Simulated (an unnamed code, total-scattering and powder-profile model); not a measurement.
**Reading a pair distribution function**

The sample is crystalline Al2Ga4Mo. Simulated PDF in the usual small-box form: Gaussian pair peaks weighted by bi bj/⟨b⟩² (atomic numbers for X-rays), the baseline −4πρ₀r, resolution damping and a Fourier cut at Qmax. Settings: X-ray weights (bi = Z), Uiso Mo 0.007, Ga 0.0092, Al 0.0124 Å², Qmax 20 Å⁻¹, Qdamp 0.03 Å⁻¹, Qbroad 0.017 Å⁻¹, δ₂ 2.5 Å², r up to 12.0 Å.

r (Å), G (Å⁻²) and a bar:
```
     0.90      -0.68 ##########
     1.05      -0.83 #########
     1.20      -0.91 #########
     1.35      -1.07 #########
     1.50      -1.13 #########
     1.65      -1.30 ########
     1.80      -1.36 ########
     2.10      -1.59 #######
     2.25      -1.75 #######
     2.40      -1.39 ########
     2.55       1.22 ################
     2.70       4.95 ###########################
     2.85       3.62 #######################
     3.00       1.10 ###############
     3.15       2.04 ##################
     3.30      -0.41 ###########
     3.45      -1.61 #######
     3.60      -0.82 #########
     3.75      -1.74 #######
     3.90      -2.15 ######
     4.05      -0.93 #########
     4.35       0.82 ##############
     4.50      -1.16 ########
     4.65      -1.83 ######
     4.80      -1.56 #######
     4.95       1.11 ###############
     5.10       2.50 ###################
     5.25       1.77 #################
     5.40       1.18 ###############
     5.55      -1.56 #######
     5.70      -0.84 #########
     5.85       0.97 ###############
     6.00       1.48 ################
     6.15       0.72 ##############
     6.30      -1.78 #######
     6.60       0.30 #############
     6.75      -0.75 ##########
     6.90      -1.44 ########
     7.05       1.01 ###############
     7.20       3.44 ######################
     7.35       0.17 ############
     7.50      -3.06 ###
     7.65      -2.28 #####
     7.80      -0.57 ##########
     7.95      -0.06 ############
     8.10      -1.77 #######
     8.25       1.00 ###############
     8.40       6.09 ##############################
     8.55       2.93 #####################
     8.85      -0.50 ##########
     9.00      -0.33 ###########
     9.15      -1.89 ######
     9.30      -0.42 ###########
     9.45       0.79 ##############
     9.60      -1.47 ########
     9.75      -1.62 #######
     9.90      -0.71 ##########
    10.05      -1.33 ########
    10.20      -0.02 ############
    10.35       0.21 #############
    10.50      -0.98 #########
    10.65       2.04 ##################
    10.80       4.59 ##########################
    11.10       1.04 ###############
    11.25       0.14 ############
    11.40      -0.25 ###########
    11.55      -1.87 ######
    11.70      -4.01 
    11.85      -3.49 ##
    12.00      -1.79 #######
```

Q: Which pairs make the first peaks, at what distances and how many?

| maximum (Å) | G (Å⁻²) | heaviest pairs near it |
| --- | --- | --- |
| 2.74 | 5.2 | Ga–Al 2.730 Å, 4 per Ga on average; Mo–Ga 2.867 Å, 4 per Mo on average; Ga–Ga 2.617 to 2.749 Å, 4 per Ga on average |
| 3.14 | 2.0 | Mo–Ga 3.154 Å, 8 per Mo on average |
| 3.59 | -0.8 | Mo–Al 3.572 Å, 8 per Mo on average; Ga–Ga 3.701 Å, 1 per Ga on average |
| 4.26 | 1.5 | Ga–Ga 4.263 Å, 8 per Ga on average |

Weights bi bj/⟨b⟩² an atom pair: Mo–Mo 2.34, Mo–Ga 1.73, Mo–Al 0.73, Ga–Ga 1.28, Ga–Al 0.54, Al–Al 0.22.

Further pairs under 3.3 Å, not among the heaviest above: Al–Al 2.554 Å, 2 per Al.

Below the shortest distance G follows −4πρ₀r with ρ₀ = 0.0616 Å⁻³, a slope of -0.774 Å⁻³. The cut at Qmax adds ripples of period 2π/Qmax = 0.31 Å.

The structure:

Space group I4/mmm (no. 139), a = 6.6721 Å, c = 5.1080 Å.

```
site  atom       x       y    z
  2a    Mo       0       0    0
  8h    Ga  0.3039  0.6961    0
  4d    Al       0     1/2  3/4
```

The structure is made up (other elements in a known structure type) and was relaxed with DFT (PBE) in that symmetry; it need not be stable.

Measured cost: 12 s on 4 threads of AMD EPYC 9R14 (Zen 4), shared host (unnamed code, cell relaxation, PBE, Al2Ga4Mo, 7 atoms, k-mesh 7×7×7, cutoff 420 eV).

[Logs are printed without paths, hosts, clocks, repeated set-up lines and the standing remarks that a program may print on its own settings, such as how far it seeks lower states.]

[A formula made up here can match a known compound.]
